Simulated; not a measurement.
## What RbPt (built on the sites of a database entry of LiPt) distorts into

Which phase does RbPt (built on the sites of a database entry of LiPt) fall into along its unstable mode, and how much energy does it gain?

Main program and level: unnamed code; DFT PBEsol, scalar-relativistic, plane waves, PAW.

The structure was built from a prototype and need not be the compound's stable phase.

## 1. The starting structure

Symmetry: P-6m2, No. 187, hexagonal system. The conventional cell has a = 3.042 Å, b = 3.042 Å, c = 5.426 Å, α = 90.00°, β = 90.00°, γ = 120.00°. Nearest to Rb lie 6 Rb at 3.04 Å and 6 Pt at 3.23 Å. Nearest to Pt lie 6 Pt at 3.04 Å and 6 Rb at 3.23 Å. Farther neighbours are not listed.

## 2. Phonons on a q mesh

The cell comes from relaxations at this level that are not shown. Stability and thermal properties need the whole zone. Linear response on a 3×3×2 q mesh gives force constants as far as a supercell of that size would.

The input, input.yaml:

```yaml
crystal:
  lattice:
    - [3.0415158778, 0.0, 0.0]
    - [-1.5207579389, 2.6340300162, 0.0]
    - [0.0, 0.0, 5.4261023102]
  atoms:
    - { symbol: Rb, position: [0.0, 0.0, 0.5] }
    - { symbol: Pt, position: [0.6666666667, 0.3333333333, 0.0] }
kpoints:
  mp_grid: { grid: [15, 15, 8] }
hamiltonian:
  xc: pbesol
scf:
  occupations: { method: methfessel_paxton, width: 0.2 }
output:
  eigenvalues: true
phonons:
  method: dfpt
  qmesh: [3, 3, 2]
  temperatures: { t_max: 1000, t_step: 50 }
  qpath:
    path:
      - [[0.0, 0.0, 0.0], [0.5, 0.0, 0.0], [0.33333333, 0.33333333, 0.0], [0.0, 0.0, 0.0], [0.0, 0.0, 0.5], [0.5, 0.0, 0.5], [0.33333333, 0.33333333, 0.5], [0.0, 0.0, 0.5]]
      - [[0.5, 0.0, 0.5], [0.5, 0.0, 0.0]]
      - [[0.33333333, 0.33333333, 0.5], [0.33333333, 0.33333333, 0.0]]
    npoints: 10
```

Run with:

```bash
$ dft run input.yaml --threads 8 --pin off --max-ram 14336MiB --backend cpu --events-out ev --progress --plain --runs-dir out
```

Numbers of over 12 decimals in the logs are rounded to 6 here.

Output:

```text
Engine: dft, x86_64-unknown-linux-gnu
Pseudopotentials: kind: paw
Pseudopotential: Rb, paw, valence charge 9, recommended cutoff 420 eV (normal), Rb.paw
Pseudopotential: Pt, paw, valence charge 18, recommended cutoff 420 eV (normal), Pt.paw
Functional definition: PBEsol
  exchange = pbesol_x
  correlation = pbesol_c
Crystal: 2 atoms, lattice volume = 43.471 Å³
Basis set: ecut = 420 eV, 859 PW (Γ), exchange–correlation on 48×48×80 points (8 copies of the dense FFT grid, shifted against one another)
Bands: 18, of which v1, the nominal top of the filled ones, is band 14 counted from 1 (13 counted from 0)
Symmetry: 12 space group operations
k-points: 135 of 1800 (time reversal used)
Non-local potential: Rb, projectors of the file, l = 0: 3, l = 1: 2, l = 2: 2
Non-local potential: Pt, projectors of the file, l = 0: 3, l = 1: 2, l = 2: 2, l = 3: 1
PAW form: soft (Blöchl's): semilocal exchange-correlation on the pseudo side does not see the compensation charge
PAW frozen core: Rb, regenerated for the run's functional, and the local potential with it (the file was generated under x = pbe(κ = 0.804, μ = 0.219515), c = pbe(β = 0.066725))
PAW frozen core: Pt, regenerated for the run's functional, and the local potential with it (the file was generated under x = pbe(κ = 0.804, μ = 0.219515), c = pbe(β = 0.066725))
PAW one-centre angular grid: Rb, 110 points (default); XC on 64 Gauss nodes
PAW one-centre angular grid: Pt, 590 points (default); XC on 64 Gauss nodes
Initial density: superposition of atomic densities (neutral atoms: chi_scale 0, normalization atom), corrected by the library's trained network
Initial wavefunctions: pseudopotential atomic-orbital guess
Functional: x = pbesol(κ = 0.804, μ = 0.123457), c = pbesol(β = 0.046)
SCF iter   1: F=—  HF=-15599.773188 eV  |F-HF|=—  |Δ(HF+E_count)|=         —  Δρ=4.88e-3  dr2=5.23e-3  ethr=1.77e-3  ⟨swp⟩=5.6  Hψ=12660  notcnv=0
preconditioner: auto → Kerker (q_TF=auto, 2.520 Å⁻¹)  [metal: Δε(μ)=0.012 eV  Ē_g=10.036 eV  σ=0.200 eV  W_gap=0.05  n_scr=10 (ndim 8)  ℏωp=23.2 eV  f_vac=0.000  D(μ)=1.20/eV (n_scr^D=2)]
SCF iter   2: F=—  HF=-15599.773390 eV  |F-HF|=—  |Δ(HF+E_count)|=   2.02e-4  S|Δr|=    0.00e0  Δρ=2.79e-3  dr2=2.64e-3  ethr=1.94e-5  ⟨swp⟩=2.3  Hψ=4515  notcnv=0
SCF iter   3: F=—  HF=-15599.773023 eV  |F-HF|=—  |Δ(HF+E_count)|=   3.67e-4  S|Δr|=    0.00e0  Δρ=1.27e-3  dr2=8.24e-4  ethr=9.80e-6  ⟨swp⟩=2.1  Hψ=3511  notcnv=0
SCF iter   4: F=—  HF=-15599.772880 eV  |F-HF|=—  |Δ(HF+E_count)|=   1.43e-4  S|Δr|=    0.00e0  Δρ=3.74e-4  dr2=8.27e-5  ethr=3.05e-6  ⟨swp⟩=2.1  Hψ=3007  notcnv=0
SCF iter   5: F=—  HF=-15599.772874 eV  |F-HF|=—  |Δ(HF+E_count)|=   6.03e-6  S|Δr|=    0.00e0  Δρ=1.83e-4  dr2=4.21e-5  ethr=3.06e-7  ⟨swp⟩=2.0  Hψ=3114  notcnv=0
SCF iter   6: F=—  HF=-15599.772868 eV  |F-HF|=—  |Δ(HF+E_count)|=   5.52e-6  S|Δr|=    0.00e0  Δρ=9.43e-5  dr2=1.18e-5  ethr=1.56e-7  ⟨swp⟩=1.0  Hψ=2399  notcnv=0
SCF iter   7: F=—  HF=-15599.772866 eV  |F-HF|=—  |Δ(HF+E_count)|=   1.76e-6  S|Δr|=    0.00e0  Δρ=3.54e-5  dr2=1.85e-6  ethr=4.37e-8  ⟨swp⟩=1.0  Hψ=2404  notcnv=0
SCF iter   8: F=—  HF=-15599.772865 eV  |F-HF|=—  |Δ(HF+E_count)|=   1.27e-6  S|Δr|=    0.00e0  Δρ=8.93e-6  dr2=1.07e-7  ethr=6.85e-9  ⟨swp⟩=1.7  Hψ=2685  notcnv=0
SCF iter   9: F=—  HF=-15599.772865 eV  |F-HF|=—  |Δ(HF+E_count)|=   1.47e-8  S|Δr|=    0.00e0  Δρ=1.44e-6  dr2=7.44e-10  ethr=3.98e-10  ⟨swp⟩=2.2  Hψ=3289  notcnv=0
SCF iter  10: F=—  HF=-15599.772865 eV  |F-HF|=—  |Δ(HF+E_count)|=  5.00e-10  S|Δr|=    0.00e0  Δρ=3.23e-7  dr2=5.54e-11  ethr=2.75e-12  ⟨swp⟩=2.1  Hψ=3794  notcnv=0
SCF iter  11: F=-15599.772865 eV  HF=-15599.772865 eV  |F-HF|=3.64e-12  |Δ(HF+E_count)|=  3.64e-12  S|Δr|=    0.00e0  Δρ=8.24e-8  dr2=3.34e-12  ethr=1.00e-12  ⟨swp⟩=7.0  Hψ=11336  notcnv=0
SCF 1 converged in 11 iterations: F = -15599.772865 eV  dr2 = 3.34e-12
  greatest PAW one-centre occupation: 1.000 electrons in one spin orbital (limit 2), on the Pt atom at site 1 (counted from 0), in its partial waves of l = 0
phonons: the bands overlap, so this run is a metal and interpolates without the dipole-dipole term. If the crystal is really an insulator or semiconductor, its LO-TO splitting is missing
NSCF: frozen V_eff on 135 k-points
WARN: eigensolver did not converge in 4 slots of this pass, the one above among them; of largest residual over every band (k=25): 1 band(s) unlocked (lowest unlocked band 17, counted from 0; max residual 1.23e-5 eV among the unlocked bands, 1.23e-5 eV over every band); of lowest unlocked band (k=25): band 17
NSCF: frozen V_eff on 320 k-points
DFPT response loops at q = (0, 0, 0) (fractional): preconditioner auto → Kerker (q_TF=auto, 2.520 Å⁻¹) (partly filled bands, converged f_vac=0.000); β = 1.00, the filter's whole step (`scf.mixing.beta` (0.50) is not read by the response loops under this deck's `scf.mixing.preconditioner`; to damp them name `kerker` or `kerker_dos`, under which they read `scf.mixing.beta`, and type it under 1.00, their step now; both keys bind the ground state too); Broyden in place of MSR1
NSCF: frozen V_eff on 640 k-points
DFPT response loops at q = (0, 0, -0.5) (fractional): mixed as the last ones told, above
NSCF: frozen V_eff on 1200 k-points
DFPT response loops at q = (0, 0.333333, 0) (fractional): mixed as the last ones told, above
NSCF: frozen V_eff on 1200 k-points
DFPT response loops at q = (0, 0.333333, -0.5) (fractional): mixed as the last ones told, above
NSCF: frozen V_eff on 1200 k-points
DFPT response loops at q = (0.333333, 0.333333, 0) (fractional): mixed as the last ones told, above
NSCF: frozen V_eff on 1200 k-points
DFPT response loops at q = (0.333333, 0.333333, -0.5) (fractional): mixed as the last ones told, above
SCF converged after 11 iterations
Stability not checked: this state was not tested for a lower state beside it, because cold or Methfessel-Paxton smearing, or corrected tetrahedra, fill the levels in a way that the test cannot read (fill_not_monotonic; see scf.lower_state_search)
Free energy (F): -15599.772865 eV
Harris-Foulkes:  -15599.772865 eV  (|F-HF|=3.64e-12)
Internal energy: -15599.767923 eV  (E = F + TS)
E sigma→0 (E₀):  -15599.771630 eV
Entropy (-TS):   -0.004942 eV (-2.471 meV/atom)
Fermi energy:    13.993796 eV
--- Per-component energies (eV) ---
  E_band       = -288.623041
  E_kinetic    = 833.973322
  E_local      = -2730.870847  (includes V_loc(G=0)·N_el)
  E_nonlocal   = 379.262736
  E_hartree    = 999.532165
  E_xc         = -390.257817
  E_vxc        = -439.617320  (∫ρ·V_xc dr)
  E_paw        = -11886.241001  (= ΣΔE_a)
  E_vpaw       = -330.435418  (= ΣTr[D̂ρ^β])
  E_aug_tail   = 0.000183  (compensation charges beyond the density's cutoff)
  E_ewald      = -2805.577316
  E_core_change = 0.410652  (= ΣΔE_core)
  E_smearing   = -0.004942  (= −TS)
  E_closure    = 0.000000  (closes the sum)
  Σ components = -15599.772865   (vs F -15599.772865, Δ=0.00e0)
--- Band table (eV; the first three rows and the last of 135) ---
  k-point 0: bands = [... 10 lower, 11.7515, 11.7515, 12.9783, 12.9783, 15.9231, 16.8307, 19.7450, 19.7450]
  k-point 1: bands = [... 10 lower, 11.7484, 11.7484, 12.9785, 12.9785, 15.6502, 16.7118, 19.7707, 19.7707]
  k-point 2: bands = [... 10 lower, 11.7410, 11.7410, 12.9787, 12.9787, 14.8507, 16.5608, 19.8355, 19.8355]
  k-point 134: bands = [... 10 lower, 11.4124, 11.5349, 11.7112, 15.9784, 16.5352, 18.6569, 19.6492, 20.3659]
--- Phonons (Γ-DFPT): 4 representative perturbations + reference (Σ response iterations 12) ---
  ASR residual: 9.029e-5 → 0.000e0 eV/Å²; symmetrization residual: 3.561e-5 eV/Å²
  ASR residual per site (eV/Å²): 9.03e-5 2.26e-5
  Γ frequencies (cm⁻¹): 0.00 0.00 0.00 36.09 36.09 133.08
--- Phonons (arbitrary-q DFPT): 6 irreducible q on the 3×3×2 mesh ---
  q = [0.0000, 0.0000, 0.0000] (star 1, of the zone-centre solve; hermiticity 1.84e-5, symmetrization 2.29e-12): -0.00 -0.00 0.00 36.09 36.09 133.08
  q = [0.0000, 0.0000, -0.5000] (star 1, 4 solved perturbations in 910 linear systems a pass and spin channel, the states on 320 of 1800 k-point pairs; hermiticity 1.60e-12, symmetrization 1.68e-12): 19.62 19.62 32.02 32.02 93.13 121.29
  q = [0.0000, 0.3333, 0.0000] (star 6, 6 solved perturbations on 600 of 1800 k-point pairs; hermiticity 6.79e-6, symmetrization 1.28e-14): 19.98 23.71 37.60 94.58 113.27 180.72
  q = [0.0000, 0.3333, -0.5000] (star 6, 6 solved perturbations on 600 of 1800 k-point pairs; hermiticity 6.70e-6, symmetrization 4.00e-14): -44.62 29.95 91.91 93.33 96.87 180.88
  q = [0.3333, 0.3333, 0.0000] (star 2, 4 solved perturbations in 1660 linear systems a pass and spin channel, the states on 600 of 1800 k-point pairs; hermiticity 2.77e-6, symmetrization 1.43e-7): -26.02 -16.07 39.01 105.42 173.36 173.50
  q = [0.3333, 0.3333, -0.5000] (star 2, 4 solved perturbations in 1660 linear systems a pass and spin channel, the states on 600 of 1800 k-point pairs; hermiticity 9.91e-6, symmetrization 2.93e-10): -67.36 -20.82 79.65 98.33 172.45 176.40
  sum rule: each row above includes the acoustic sum rule's correction from the zone centre's row sums; it moved no ω² by more than (0.54 cm⁻¹)²
  mesh force constants: q→R imaginary residual 1.74e-16; ASR residual 9.029e-5 → 0.000e0 eV/Å²; symmetrization residual 6.217e-15 eV/Å²
  interpolated dispersion: 93 rows × 6 modes
  density of states and harmonic sums: on the 24×24×12 q-mesh, interpolated from the force constants of a 3×3×2 supercell (no non-analytic term)
  largest difference from the sums on the solved wave vectors: F 8.31e-3 eV, S 1.05e-5 and C_V 5.37e-6 eV/K
  zero-point energy: 0.028970 eV/cell   skipped modes (ω ≤ 0): 389, of them read as no rigid motion or as one in doubt: 386 (9.692e-1 modes/cell left out, lowest -67.36 cm⁻¹)   left out of the sums: 1.62e-1 of the cell's modes: C_V's classical limit lies that fraction below 3 k_B per atom; for a crystal, a wire or a layer, F and S can be off by more, and a phonons.interpolated_qmesh denser along its periods is the remedy for the sampling
```

Wall time 56 s (8 threads of Intel Xeon 6975P-C (Granite Rapids), shared host); peak memory 1.4 GiB.

Numbers from this step:

```yaml
volume_per_atom: 21.74 Å³
gap_on_the_k_mesh: 0 eV
sum_rule_residual_before_enforcement: 9.03e-5 eV/Å²
lowest_frequency_on_the_path: -67.36 cm⁻¹
point_group: -6m2
highest_frequency_on_the_path_or_at_a_solved_wavevector: 207.6 cm⁻¹
highest_optical_mode_at_the_zone_centre_no_lo_to_term: 133.1 cm⁻¹
lowest_optical_zone_centre_mode: 36.09 cm⁻¹
lowest_mode_on_the_q_mesh_acoustic_modes_at_gamma_apart: -67.36 cm⁻¹
```

Frequencies (cm⁻¹) solved at each irreducible wavevector; negative means imaginary. Frequencies by wavevector, by row:

```
q in reciprocal lattice units  star  mode 1  mode 2  mode 3  mode 4  mode 5  mode 6
                        0 0 0     1       0       0       0    36.1    36.1   133.1
                     0 0 -0.5     1    19.6    19.6      32      32    93.1   121.3
                   0 0.3333 0     6      20    23.7    37.6    94.6   113.3   180.7
                0 0.3333 -0.5     6   -44.6    29.9    91.9    93.3    96.9   180.9
              0.3333 0.3333 0     2     -26   -16.1      39   105.4   173.4   173.5
           0.3333 0.3333 -0.5     2   -67.4   -20.8    79.7    98.3   172.4   176.4
```

Interpolated from a 3×3×2 q mesh. Phonon branches along the path, in cm⁻¹:

```
    point  branch 1  branch 2  branch 3  branch 4  branch 5  branch 6
        Γ         0         0         0        36        36       133
  halfway        23        23        32        80       120       149
        M         9        20        40       106       107       208
  halfway       -18        12        40       106       133       198
        K       -26       -16        39       105       173       174
  halfway        16        27        35        98       116       159
        Γ         0         0         0        36        36       133
  halfway        13        13        34        34        60       130
        A        20        20        32        32        93       121
  halfway       -28        30        78        95       102       149
        L       -60        27        85       100       104       208
  halfway       -63        11        82        97       134       199
        H       -67       -21        80        98       172       176
  halfway       -36        28        88        98       104       160
        A        20        20        32        32        93       121
jump to L       -60        27        85       100       104       208
  halfway       -49        24        70       104       105       208
        M         9        20        40       106       107       208
jump to H       -67       -21        80        98       172       176
  halfway       -56       -24        68       102       173       175
        K       -26       -16        39       105       173       174
```

The phonon branches as a text plot (rows in cm⁻¹):

```
    202 |      *****                     *****           ****
    190 |     *     *  **               *     *  **
    179 |            **  *                     **  *         ****
    167 |    *       *                 *       *             ***
    156 |           * *   *                   * *   *
    145 |              *                         *
    133 |***       *    *  * *****           *    *  *
    122 |   *     *       ***     *** *     *      *   **
    110 |    *************  *        **    *         **   ***   *
     99 |  *  **          *        **************** ** ****  ***
     87 |    *             *      *  * *******   **** *  *
     76 | * *                *   *            ***    * *  *  **
     64 |  *                *       * *               *    *   *
     53 | *                  ** *    *                 **
     41 |*   *************    **   **                   *   *   *
     30 |   *            ****   **** *******       ****  **
     19 |**********     * ****** ****       *     *    **  **
      7 |**     ** *   * *   ****    *       *
     -4 |         * *                            *    *
    -16 |          * ****             *       ***           **
    -27 |           ***                              *        ***
    -39 |                              *            *      *
    -50 |                               **         *           *
    -62 |                                 *********      **  **
         Γ       M   K         Γ   A       L   H        A|L M|H K
```

Symmetry leaves 6 wavevectors to solve. The lowest mode among them, the acoustic zeros apart, lies at q = (0.333, 0.333, -0.5) and is imaginary, 67.4i cm⁻¹, so the energy falls along it.

## 3. The mode frozen in, largest atomic shift 0 Å

The mode followed lies at q = (0.333, 0.333, -0.5) with frequency 67.4i cm⁻¹, the softest among the wavevectors solved. At small amplitude the distorted cell has space group no. 189 by a symmetry search on the positions. The undistorted cell that holds it gives the zero of energy on the same k mesh.

System of this step: RbPt (built on the sites of a database entry of LiPt). Symmetry: P-6m2, No. 187, hexagonal system. Conventional cell: a = 3.042 Å, b = 3.042 Å, c = 5.426 Å, α = 90.00°, β = 90.00°, γ = 120.00°. Nearest to Rb lie 6 Rb at 3.04 Å and 6 Pt at 3.23 Å. Nearest to Pt lie 6 Pt at 3.04 Å and 6 Rb at 3.23 Å. Farther neighbours are not listed.

The input, input.yaml:

```yaml
crystal:
  lattice:
    - [4.5622738167, 2.6340300163, 0.0]
    - [-1.0e-10, 5.2680600324, 0.0]
    - [0.0, 0.0, 10.8522046204]
  atoms:
    - { symbol: Rb, position: [0.6666666667, 0.6666666667, 0.25] }
    - { symbol: Rb, position: [0.6666666667, 0.6666666667, 0.75] }
    - { symbol: Rb, position: [0.0, 0.0, 0.25] }
    - { symbol: Rb, position: [0.0, 0.0, 0.75] }
    - { symbol: Rb, position: [0.3333333333, 0.3333333333, 0.25] }
    - { symbol: Rb, position: [0.3333333333, 0.3333333333, 0.75] }
    - { symbol: Pt, position: [0.3333333333, 1.0, 0.0] }
    - { symbol: Pt, position: [0.3333333333, 1.0, 0.5] }
    - { symbol: Pt, position: [0.6666666667, 0.3333333333, 0.0] }
    - { symbol: Pt, position: [0.6666666667, 0.3333333333, 0.5] }
    - { symbol: Pt, position: [0.0, 0.6666666667, 0.0] }
    - { symbol: Pt, position: [0.0, 0.6666666667, 0.5] }
kpoints:
  mp_grid: { grid: [9, 9, 4] }
hamiltonian:
  xc: pbesol
scf:
  occupations: { method: methfessel_paxton, width: 0.2 }
output:
  forces: true
  stress: true
  eigenvalues: true
```

Output:

```text
[...]
Crystal: 12 atoms, lattice volume = 260.825 Å³
Basis set: ecut = 420 eV, 5107 PW (Γ), exchange–correlation on 72×72×150 points (8 copies of the dense FFT grid, shifted against one another)
Bands: 98, of which v1, the nominal top of the filled ones, is band 81 counted from 1 (80 counted from 0)
Symmetry: 72 space group operations
[...]
k-point 0: bands = [... 77 lower, 12.9705, 12.9707, 12.9707, 13.2247, 15.9274, 15.9727, 15.9727, 16.2052, ... 13 higher]
  k-point 1: bands = [... 77 lower, 12.9707, 12.9708, 12.9708, 13.8442, 15.6533, 15.9822, 15.9822, 16.1112, ... 13 higher]
  k-point 2: bands = [... 77 lower, 12.9709, 12.9709, 12.9709, 14.8519, 14.8519, 16.0201, 16.0201, 16.0201, ... 13 higher]
  k-point 35: bands = [... 77 lower, 12.6419, 13.3294, 13.3294, 13.3294, 13.3294, 13.3294, 13.3294, 15.4691, ... 13 higher]
[key lines of the parts left out:]
SCF converged after 8 iterations
Free energy (F): -93598.662121 eV
Fermi energy:    13.964893 eV
P = ⅓ Tr σ = -0.1170 GPa (-1.170 kbar)
```

Elapsed: 4.5 s, on 8 threads; peak memory 1.6 GiB; 33 s of CPU time.

This step gave:

```
pressure                         : -0.1170 GPa
energy from the undistorted cell : 0 meV/atom
```

The run ends at a pressure of -0.12 GPa.

## 4. The mode frozen in, largest atomic shift 0.45 Å

The atoms are moved along the unstable eigenvector, the largest shift by 0.45 Å, with the cell fixed.

The input, input.yaml:

```yaml
crystal:
  lattice:
    - [4.5622738167, 2.6340300163, 0.0]
    - [-1.0e-10, 5.2680600324, 0.0]
    - [0.0, 0.0, 10.8522046204]
  atoms:
    - { symbol: Rb, position: [0.6666666667, 0.6666666667, 0.2914662288] }
    - { symbol: Rb, position: [0.6666666667, 0.6666666667, 0.7085337712] }
    - { symbol: Rb, position: [0.0, 0.0, 0.2292682594] }
    - { symbol: Rb, position: [0.0, 0.0, 0.7707317406] }
    - { symbol: Rb, position: [0.3333333333, 0.3333333333, 0.229267016] }
    - { symbol: Rb, position: [0.3333333333, 0.3333333333, 0.770732984] }
    - { symbol: Pt, position: [0.3840281276, 0.9493078704, 0.0] }
    - { symbol: Pt, position: [0.2826385391, 1.0506921296, 0.5] }
    - { symbol: Pt, position: [0.6666660023, 0.3840282888, 0.0] }
    - { symbol: Pt, position: [0.6666673311, 0.2826383779, 0.5] }
    - { symbol: Pt, position: [-0.0506941299, 0.6666656798, 0.0] }
    - { symbol: Pt, position: [0.0506941299, 0.6666676535, 0.5] }
kpoints:
  mp_grid: { grid: [9, 9, 4] }
hamiltonian:
  xc: pbesol
scf:
  occupations: { method: methfessel_paxton, width: 0.2 }
output:
  forces: true
  stress: true
  eigenvalues: true
```

Output:

```text
[...]
k-point 0: bands = [... 77 lower, 12.9347, 13.0779, 13.0779, 13.2269, 15.9965, 15.9965, 16.2743, 16.2743, ... 13 higher]
  k-point 1: bands = [... 77 lower, 12.9448, 13.0781, 13.0781, 13.7707, 15.7354, 15.9166, 15.9166, 15.9812, ... 13 higher]
  k-point 2: bands = [... 77 lower, 12.9539, 13.0783, 13.0783, 14.7552, 14.7635, 15.8207, 15.8207, 15.9267, ... 13 higher]
  k-point 35: bands = [... 77 lower, 12.7459, 13.3501, 13.3501, 13.3650, 13.8272, 13.8272, 14.0848, 15.2392, ... 13 higher]
[key lines of the parts left out:]
SCF converged after 10 iterations
Free energy (F): -93599.275979 eV
Fermi energy:    14.082923 eV
P = ⅓ Tr σ = 3.7478 GPa (37.478 kbar)
```

Elapsed: 5.1 s, on 8 threads; peak memory 1.6 GiB; 38 s of CPU time.

This step gave:

- pressure: 3.748 GPa
- energy from the undistorted cell: -51.34 meV/atom

The energy, extrapolated to zero smearing, is -51.34 meV/atom against the undistorted cell.

The run ends at a pressure of 3.75 GPa, with forces up to 1.2 eV/Å.

(Part 1 of 2 ends here.)

[Logs are printed without paths, hosts, clocks, repeated set-up lines and the standing remarks that a program may print on its own settings, such as how far it seeks lower states.]

[Hosts, paths, dates, database ids (printed as entryN), source tags and the programs' standing remarks are cut or masked in the printed files.]
